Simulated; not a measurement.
# Simulated STM of Ag(100)-(3x1)-P, top site, part 3 of 3

What would an STM show on Ag(100)-(3x1)-P, top site at several biases?

Plane-wave DFT, PBEsol, built-in PAW (the session's first sound run).

So far, work function, upper face (eV): step 2 (relaxing the slab) 5.20; step 3 (images and spectra) 5.20.

**4. Another functional: hamiltonian.xc = "pbe"**

This step: plane-wave DFT, PBE, built-in PAW; Tersoff-Hamann images, but for the change named below.

The geometry is kept and the functional is PBE; other changes against the main runs: but for the change named below files.

Input file input.yaml:

```yaml
crystal:
  lattice:
    - [8.6762002052, 0.0, 0.0]
    - [0.0, 2.8920667351, 0.0]
    - [0.0, 0.0, 25.7049058349]
  atoms:
    - { symbol: Ag, position: [0.16666667, 0.5, 0.3306761773] }
    - { symbol: Ag, position: [0.5, 0.5, 0.3306761773] }
    - { symbol: Ag, position: [0.83333333, 0.5, 0.3306761773] }
    - { symbol: Ag, position: [0.0, 0.0, 0.4102329753] }
    - { symbol: Ag, position: [0.33333333, 0.0, 0.4102329753] }
    - { symbol: Ag, position: [0.66666667, 0.0, 0.4102329753] }
    - { symbol: Ag, position: [0.168408363, 0.5, 0.4869063635] }
    - { symbol: Ag, position: [0.5, 0.5, 0.490775719] }
    - { symbol: Ag, position: [0.831591637, 0.5, 0.4869063635] }
    - { symbol: Ag, position: [0.0, 0.0, 0.562605337] }
    - { symbol: Ag, position: [0.3299428732, 0.0, 0.5671932266] }
    - { symbol: Ag, position: [0.6700571268, 0.0, 0.5671932266] }
    - { symbol: P, position: [0.0, 0.0, 0.6527061364] }
kpoints:
  mp_grid: { grid: [8, 20, 1] }
hamiltonian:
  xc: pbe
scf:
  occupations: { method: fermi_dirac, width: 0.05 }
  convergence: { dr2_threshold: 1.0e-09 }
  n_extra_bands: 26
efield:
  axis: 3
  dipole_correction: true
  ramp_position: 0.97
  ramp_width: 0.06
output:
  band_densities: [{ e_range: [-0.7, 0] }, { e_range: [0, 0.7] }]
  write_potential: true
  write_density: true
  volumetric_format: npy
```

Run with:

```sh
$ dft run input.yaml --threads 4 --pin off --max-ram 12288MiB --backend cpu --events-out ev --progress --plain --runs-dir out
```

Numbers of over 12 decimals in the logs are rounded to 6 here.

The program printed:

```text
[...]
Crystal: 13 atoms, lattice volume = 644.991 Å³
Basis set: ecut = 420 eV, 12637 PW (Γ)
Bands: 143, of which v1, the nominal top of the filled ones, is band 117 counted from 1 (116 counted from 0)
Symmetry: 4 space group operations
[...]
k-points: 55 of 160
[...]
SCF iter   1: F=—  HF=-91838.223033 eV  |F-HF|=—  |Δ(HF+E_count)|=         —  Δρ=1.33e-3  dr2=7.69e-2  ethr=1.77e-3  p=-0.130 e·Å  D=-3.63e-2 V/Å  ΔV_dip=0.93 eV  dr2_dipole=3.20e-2  V_vac-E_F(+/−)=5.11/4.17 eV  ⟨swp⟩=7.6  Hψ=33790  notcnv=0  defer=594
[...]
SCF iter  10: F=-91838.237586 eV  HF=-91838.237586 eV  |F-HF|=1.31e-10  |Δ(HF+E_count)|=   4.71e-9  Δρ=2.59e-7  dr2=8.14e-10  ethr=1.00e-12  p=-0.120 e·Å  D=-3.38e-2 V/Å  ΔV_dip=0.87 eV  dr2_dipole=1.54e-10  V_vac-E_F(+/−)=5.15/4.29 eV  ⟨swp⟩=16.8  Hψ=38916  notcnv=0
SCF 1 converged in 10 iterations: F = -91838.237586 eV  dr2 = 8.14e-10
[...]
SCF converged after 10 iterations
Free energy (F): -91838.237586 eV
[...]
Internal energy: -91838.205195 eV  (E = F + TS)
E sigma→0 (E₀):  -91838.221391 eV
Entropy (-TS):   -0.032392 eV (-2.492 meV/atom)
Fermi energy:    2.649657 eV
Dipole field:    D = -0.033767 V/Å  (p = -0.120362 e·Å, saw-weighted, corrected)
Work function:   Φ+ = 5.1540 eV   Φ− = 4.2860 eV
[...]
--- Band table (eV; the first three rows and the last of 55) ---
  k-point 0: bands = [... 113 lower, -0.1982, -0.1296, 0.1158, 1.3015, 1.4117, 2.4496, 2.8370, 3.4901, ... 22 higher]
  k-point 1: bands = [... 113 lower, -0.0599, 0.0433, 0.2649, 1.3862, 1.4769, 2.5259, 2.8967, 3.5718, ... 22 higher]
  k-point 2: bands = [... 113 lower, 0.1581, 0.3517, 0.5582, 1.6120, 1.6525, 2.7409, 3.0695, 3.7990, ... 22 higher]
  k-point 54: bands = [... 113 lower, 2.7764, 3.0075, 3.1585, 3.7665, 3.7686, 3.7973, 3.8353, 4.9881, ... 22 higher]
--- Band densities, each state counted as filled ---
  window                                       electrons  max residual (eV)  cut levels
  e_range: [-0.7, 0]                            3.212500             3.4e-6           0
  e_range: [0, 0.7]                             3.375000             3.1e-4           0
```

Elapsed: 4 min, on 4 threads of Arm Neoverse V1, shared host; peak memory 5.3 GiB; 16 min of CPU time.

This step gave:

```
energy at zero smearing        : -91838.2214 eV
work function, upper face      : 5.154 eV
work function, lower face      : 4.286 eV
dipole along the normal        : -0.1204 e·Å
decay constant at -0.7 V       : 1.323 Å⁻¹
decay constant at +0.7 V       : 1.302 Å⁻¹
step between the vacuum levels : 0.8680 eV
```

Tip height over the top atom over a1 and a2. Constant current at the density 4.590e-05 e/Å^3, sample bias +0.7 V.

Values in Å, 12 rows by 16 columns, each cell a mean:
```
3.45 3.40 3.28 3.07 2.78 2.39 2.03 1.86 1.83 1.92 2.18 2.58 2.93 3.18 3.34 3.43
3.42 3.37 3.25 3.04 2.75 2.36 2.01 1.85 1.83 1.90 2.16 2.55 2.90 3.15 3.31 3.40
3.37 3.32 3.20 2.99 2.70 2.32 1.99 1.84 1.82 1.89 2.12 2.50 2.85 3.10 3.27 3.35
3.30 3.25 3.13 2.92 2.63 2.25 1.95 1.83 1.81 1.86 2.07 2.43 2.78 3.03 3.19 3.28
3.23 3.18 3.06 2.86 2.57 2.20 1.92 1.82 1.80 1.85 2.03 2.37 2.72 2.97 3.13 3.21
3.19 3.14 3.03 2.83 2.53 2.17 1.91 1.81 1.80 1.84 2.01 2.34 2.68 2.93 3.09 3.17
3.21 3.16 3.04 2.84 2.55 2.19 1.91 1.81 1.80 1.85 2.02 2.36 2.70 2.95 3.11 3.19
3.27 3.22 3.10 2.90 2.60 2.23 1.94 1.82 1.81 1.86 2.05 2.41 2.75 3.00 3.17 3.25
3.34 3.29 3.17 2.96 2.67 2.29 1.97 1.83 1.82 1.88 2.10 2.47 2.82 3.07 3.23 3.32
3.40 3.35 3.23 3.03 2.73 2.35 2.00 1.85 1.83 1.90 2.15 2.53 2.88 3.13 3.30 3.39
3.44 3.39 3.27 3.06 2.77 2.38 2.03 1.86 1.83 1.91 2.18 2.57 2.92 3.17 3.33 3.42
3.46 3.41 3.28 3.08 2.78 2.40 2.04 1.86 1.84 1.92 2.19 2.58 2.93 3.19 3.35 3.44
```
Columns: a1 from 0 to 0.967; rows upwards: a2 from 0 to 0.95.

The work function comes to 5.15 eV, -0.04 eV from the first level.

**5. Another functional: hamiltonian.xc = "lda"**

This step: plane-wave DFT, LDA, built-in PAW; Tersoff-Hamann images, but for the change named below.

The geometry is kept and the functional is LDA; other changes against the main runs: but for the change named below files.

Edit input.yaml of step 4 so:

```diff
@@ -22,3 +22,3 @@
 hamiltonian:
-  xc: pbe
+  xc: lda
 scf:
```

The program printed:

```text
[...]
Crystal: 13 atoms, lattice volume = 644.991 Å³
Basis set: ecut = 420 eV, 12637 PW (Γ)
Bands: 143, of which v1, the nominal top of the filled ones, is band 117 counted from 1 (116 counted from 0)
Symmetry: 4 space group operations
[...]
k-points: 55 of 160
[...]
SCF iter   1: F=—  HF=-90218.194332 eV  |F-HF|=—  |Δ(HF+E_count)|=         —  Δρ=7.80e-3  dr2=1.06e0  ethr=1.77e-3  p=-0.130 e·Å  D=-3.63e-2 V/Å  ΔV_dip=0.93 eV  dr2_dipole=3.67e-1  V_vac-E_F(+/−)=5.43/4.49 eV  ⟨swp⟩=7.7  Hψ=33944  notcnv=0  defer=624
[...]
SCF iter  11: F=-90218.079016 eV  HF=-90218.079016 eV  |F-HF|=3.35e-10  |Δ(HF+E_count)|=   2.78e-9  Δρ=2.84e-7  dr2=6.12e-10  ethr=1.00e-12  p=-0.093 e·Å  D=-2.60e-2 V/Å  ΔV_dip=0.67 eV  dr2_dipole=7.58e-11  V_vac-E_F(+/−)=5.38/4.71 eV  ⟨swp⟩=17.5  Hψ=40983  notcnv=0
SCF 1 converged in 11 iterations: F = -90218.079016 eV  dr2 = 6.12e-10
[...]
SCF converged after 11 iterations
Free energy (F): -90218.079016 eV
[...]
Internal energy: -90218.046291 eV  (E = F + TS)
E sigma→0 (E₀):  -90218.062654 eV
Entropy (-TS):   -0.032725 eV (-2.517 meV/atom)
Fermi energy:    2.293336 eV
Dipole field:    D = -0.026036 V/Å  (p = -0.092804 e·Å, saw-weighted, corrected)
Work function:   Φ+ = 5.3776 eV   Φ− = 4.7083 eV
[...]
--- Band table (eV; the first three rows and the last of 55) ---
  k-point 0: bands = [... 113 lower, -0.5057, -0.4639, -0.2453, 0.9419, 1.0649, 2.0784, 2.4747, 3.1332, ... 22 higher]
  k-point 1: bands = [... 113 lower, -0.3918, -0.2953, -0.0841, 1.0284, 1.1317, 2.1554, 2.5338, 3.2155, ... 22 higher]
  k-point 2: bands = [... 113 lower, -0.1807, 0.0105, 0.2115, 1.2571, 1.3100, 2.3720, 2.7048, 3.4435, ... 22 higher]
  k-point 54: bands = [... 113 lower, 2.4198, 2.6562, 2.8216, 3.3950, 3.4133, 3.4426, 3.4543, 4.5915, ... 22 higher]
--- Band densities, each state counted as filled ---
  window                                       electrons  max residual (eV)  cut levels
  e_range: [-0.7, 0]                            3.087500             3.8e-6           0
  e_range: [0, 0.7]                             3.425000             4.7e-4           0
```

The job ended after 4.3 min (4 threads; peak memory 5.3 GiB; 17 min of CPU time).

Numbers from this step:

- energy at zero smearing: -90218.0627 eV
- work function, upper face: 5.378 eV
- work function, lower face: 4.708 eV
- dipole along the normal: -0.09280 e·Å
- decay constant at -0.7 V: 1.350 Å⁻¹
- decay constant at +0.7 V: 1.335 Å⁻¹
- step between the vacuum levels: 0.6693 eV

Tip height over the top atom over a1 and a2. Constant current at the density 4.420e-05 e/Å^3, sample bias +0.7 V.

Ten even steps from '0' (1.76 Å) to '9' (3.46 Å):
```
999998765432100000123456789999
999988765432100000123456788999
999988765431100000113456788999
999988765431000000013456788999
999887765421000000012456778899
998887765321000000012356778889
888887654321000000012345678888
888877654321000000012345677888
888877654321000000012345677888
888777654321000000012345677788
888877654321000000012345677888
888877654321000000012345677888
888887654321000000012345678888
998887765321000000012356778889
999887765421000000012456778899
999988765431000000013456788999
999988765431100000113456788999
999988765432100000123456788999
999998765432100000123456789999
999998765432100000123456789999
```
Columns: a1 from 0 to 0.967; rows upwards: a2 from 0 to 0.95.

The work function comes to 5.38 eV, +0.18 eV from the first level.

**6. Varying the input**

This step: plane-wave DFT, PBEsol, built-in PAW; Tersoff-Hamann images.

A run with a changed input: it repeats the earlier run that gave the images with kpoints.mp_grid.grid from [8, 20, 1] to [2, 5, 1]; its output block differs too.

Edit input.yaml of step 5 so:

```diff
@@ -20,5 +20,5 @@
 kpoints:
-  mp_grid: { grid: [8, 20, 1] }
+  mp_grid: { grid: [2, 5, 1] }
 hamiltonian:
-  xc: lda
+  xc: pbesol
 scf:
```

The program printed:

```text
[...]
Crystal: 13 atoms, lattice volume = 644.991 Å³
Basis set: ecut = 420 eV, 12637 PW (Γ)
Bands: 143, of which v1, the nominal top of the filled ones, is band 117 counted from 1 (116 counted from 0)
Symmetry: 4 space group operations
[...]
k-points: 6 of 10
[...]
SCF iter   1: F=—  HF=-91002.357152 eV  |F-HF|=—  |Δ(HF+E_count)|=         —  Δρ=6.22e-3  dr2=1.33e0  ethr=1.77e-3  p=-0.130 e·Å  D=-3.63e-2 V/Å  ΔV_dip=0.93 eV  dr2_dipole=5.04e-1  V_vac-E_F(+/−)=5.15/4.22 eV  ⟨swp⟩=7.7  Hψ=3686  notcnv=0  defer=53
[...]
SCF iter  11: F=-91002.255597 eV  HF=-91002.255597 eV  |F-HF|=5.21e-9  |Δ(HF+E_count)|=   8.18e-9  Δρ=3.42e-7  dr2=9.62e-10  ethr=1.00e-12  p=-0.099 e·Å  D=-2.78e-2 V/Å  ΔV_dip=0.72 eV  dr2_dipole=2.73e-11  V_vac-E_F(+/−)=5.10/4.38 eV  ⟨swp⟩=15.7  Hψ=5103  notcnv=0
SCF 1 converged in 11 iterations: F = -91002.255597 eV  dr2 = 9.62e-10
[...]
SCF converged after 11 iterations
Free energy (F): -91002.255597 eV
[...]
Internal energy: -91002.222131 eV  (E = F + TS)
E sigma→0 (E₀):  -91002.238864 eV
Entropy (-TS):   -0.033466 eV (-2.574 meV/atom)
Fermi energy:    2.585142 eV
Dipole field:    D = -0.027852 V/Å  (p = -0.099277 e·Å, saw-weighted, corrected)
Work function:   Φ+ = 5.1007 eV   Φ− = 4.3848 eV
[...]
--- Band table (eV; the first three rows and the last of 6) ---
  k-point 0: bands = [... 113 lower, -0.2664, -0.2399, 0.0041, 1.1638, 1.2231, 2.3328, 2.6843, 3.3952, ... 22 higher]
  k-point 1: bands = [... 113 lower, 0.6054, 0.9541, 1.1958, 2.0227, 2.1770, 3.3598, 3.5248, 3.5565, ... 22 higher]
  k-point 2: bands = [... 113 lower, 1.9065, 2.3212, 2.7161, 3.2239, 3.8553, 3.9582, 4.3344, 5.6832, ... 22 higher]
  k-point 5: bands = [... 113 lower, 1.8413, 2.6680, 2.6901, 3.8799, 4.2760, 4.4614, 4.4944, 4.8994, ... 22 higher]
--- Band densities, each state counted as filled ---
  window                                       electrons  max residual (eV)  cut levels
  e_range: [-0.7, 0]                            2.800000             2.3e-6           0
  e_range: [0, 0.7]                             3.400000             6.7e-5           0
```

It took 25 s on 4 threads; peak memory 2 GiB.

| quantity | this run | earlier run | difference |
| --- | --- | --- | --- |
| work function, upper face (eV) | 5.101 | 5.195 | -0.094 |
| work function, lower face (eV) | 4.385 | 4.411 | -0.026 |
| dipole along the normal (e·Å) | -0.09928 | -0.1088 | 0.0095 |
| decay constant at -0.7 V (Å⁻¹) | 1.334 | 1.328 | 0.0056 |
| decay constant at +0.7 V (Å⁻¹) | 1.312 | 1.311 | 9.1e-4 |

What moves beyond 0.01 in its unit (for the dipole 0.5 % and 5e-5 e·Å): dipole along the normal (+0.00948 e·Å), work function, upper face (-0.0944 eV) and work function, lower face (-0.026 eV).

The change shows in the results, which are not taken further.

**7. Varying the input**

Another changed input: it repeats the earlier run that gave the images with crystal.symmetry to detect: false and basis.ecutwfc to 350 eV; its output block differs too.

Edit input.yaml of step 6 so:

```diff
@@ -19,4 +19,5 @@
     - { symbol: P, position: [0.0, 0.0, 0.6527061364] }
+  symmetry: { detect: false }
 kpoints:
-  mp_grid: { grid: [2, 5, 1] }
+  mp_grid: { grid: [8, 20, 1] }
 hamiltonian:
@@ -37 +38,3 @@
   volumetric_format: npy
+basis:
+  ecutwfc: "350 eV"
```

The program printed:

```text
Warning: basis.ecutwfc = 350 eV is below the records' recommended 420 eV, and the density's cutoff is lower with it unless basis.ecutrho_ratio is high enough to keep the records' density cutoff: compare with a run at a higher cutoff
[...]
Crystal: 13 atoms, lattice volume = 644.991 Å³
Basis set: ecut = 350 eV, 9625 PW (Γ)
Bands: 143, of which v1, the nominal top of the filled ones, is band 117 counted from 1 (116 counted from 0)
Symmetry: 1 space group operations
k-points: 82 of 160 (time reversal used)
[...]
SCF iter   1: F=—  HF=-91002.090109 eV  |F-HF|=—  |Δ(HF+E_count)|=         —  Δρ=5.64e-3  dr2=6.09e-1  ethr=1.77e-3  p=-0.130 e·Å  D=-3.63e-2 V/Å  ΔV_dip=0.93 eV  dr2_dipole=2.02e-1  V_vac-E_F(+/−)=5.22/4.29 eV  ⟨swp⟩=7.6  Hψ=50579  notcnv=0  defer=905
[...]
SCF iter  11: F=-91002.033977 eV  HF=-91002.033977 eV  |F-HF|=1.14e-9  |Δ(HF+E_count)|=   3.11e-9  Δρ=2.20e-7  dr2=5.29e-10  ethr=1.00e-12  p=-0.109 e·Å  D=-3.05e-2 V/Å  ΔV_dip=0.79 eV  dr2_dipole=1.13e-10  V_vac-E_F(+/−)=5.20/4.41 eV  ⟨swp⟩=16.8  Hψ=58915  notcnv=0
SCF 1 converged in 11 iterations: F = -91002.033977 eV  dr2 = 5.29e-10
[...]
SCF converged after 11 iterations
Free energy (F): -91002.033977 eV
[...]
Internal energy: -91002.001403 eV  (E = F + TS)
E sigma→0 (E₀):  -91002.017690 eV
Entropy (-TS):   -0.032574 eV (-2.506 meV/atom)
Fermi energy:    2.525794 eV
Dipole field:    D = -0.030553 V/Å  (p = -0.108904 e·Å, saw-weighted, corrected)
Work function:   Φ+ = 5.1959 eV   Φ− = 4.4105 eV
[...]
--- Band table (eV; the first three rows and the last of 82) ---
  k-point 0: bands = [... 113 lower, -0.2960, -0.2422, -0.0097, 1.1716, 1.2862, 2.3253, 2.7107, 3.3705, ... 22 higher]
  k-point 1: bands = [... 113 lower, -0.1665, -0.0707, 0.1489, 1.2583, 1.3529, 2.4023, 2.7706, 3.4532, ... 22 higher]
  k-point 2: bands = [... 113 lower, 0.0473, 0.2372, 0.4452, 1.4879, 1.5314, 2.6191, 2.9437, 3.6824, ... 22 higher]
  k-point 81: bands = [... 113 lower, 2.6511, 2.8877, 3.0446, 3.6219, 3.6301, 3.6566, 3.6835, 4.8282, ... 22 higher]
--- Band densities, each state counted as filled ---
  window                                       electrons  max residual (eV)  cut levels
  e_range: [-0.7, 0]                            3.137500             3.4e-6           0
  e_range: [0, 0.7]                             3.400000             5.0e-4           0
```

It took 5.2 min on 4 threads; peak memory 5.6 GiB.

| quantity | this run | earlier run | difference |
| --- | --- | --- | --- |
| work function, upper face (eV) | 5.196 | 5.195 | 7.9e-4 |
| work function, lower face (eV) | 4.411 | 4.411 | -3.0e-4 |
| dipole along the normal (e·Å) | -0.1089 | -0.1088 | -1.5e-4 |
| decay constant at -0.7 V (Å⁻¹) | 1.328 | 1.328 | -1.7e-4 |
| decay constant at +0.7 V (Å⁻¹) | 1.311 | 1.311 | -2.1e-4 |
| corrugation at +0.7 V, setpoint from 3 Å (Å) | 1.697 | 1.694 | 0.0022 |

Nothing in the table moves by 0.01 in its unit (for the dipole 0.5 % and 5e-5 e·Å).

The change did no harm here.

**8. Summary of results**

```yaml
work_function: 5.20 eV
filled_states_sample_bias_minus_0p2_v_setpoint_the_mean_density_at_4p5_a: corrugation 1.5 Å, highest over P
filled_states_sample_bias_minus_0p7_v_setpoint_the_mean_density_at_4p5_a: corrugation 1.8 Å, highest over P
filled_states_sample_bias_minus_1p5_v_setpoint_the_mean_density_at_4p5_a: corrugation 1.7 Å, highest over P
empty_states_sample_bias_plus_0p2_v_setpoint_the_mean_density_at_4p5_a: corrugation 2.0 Å, highest over P
empty_states_sample_bias_plus_0p7_v_setpoint_the_mean_density_at_3_a: corrugation 1.7 Å, highest over P
empty_states_sample_bias_plus_0p7_v_setpoint_the_mean_density_at_4p5_a: corrugation 1.1 Å, highest over P
empty_states_sample_bias_plus_1p5_v_setpoint_the_mean_density_at_3_a: corrugation 1.7 Å, highest over P
empty_states_sample_bias_plus_1p5_v_setpoint_the_mean_density_at_4p5_a: corrugation 1.2 Å, highest over P
```

The bright spots lie over P in the filled states and over P in the empty states, with corrugations from 1.1 to 2.0 Å. Between 3 and 5 Å the density falls as exp(−2κz) with κ from 1.21 to 1.36 Å⁻¹, so the current drops by a factor of 11 to 15 per ångström. The Tersoff-Hamann model takes an s-wave tip and leaves out forces between tip and sample. The in-plane cell was held at the value typed in, not relaxed. Spin-orbit coupling is left out, which matters for the bands of elements this heavy.

[Logs are printed without paths, hosts, clocks, repeated set-up lines and the standing remarks that a program may print on its own settings, such as how far it seeks lower states.]

[Hosts, paths, dates, database ids (printed as entryN), source tags and the programs' standing remarks are cut or masked in the printed files.]
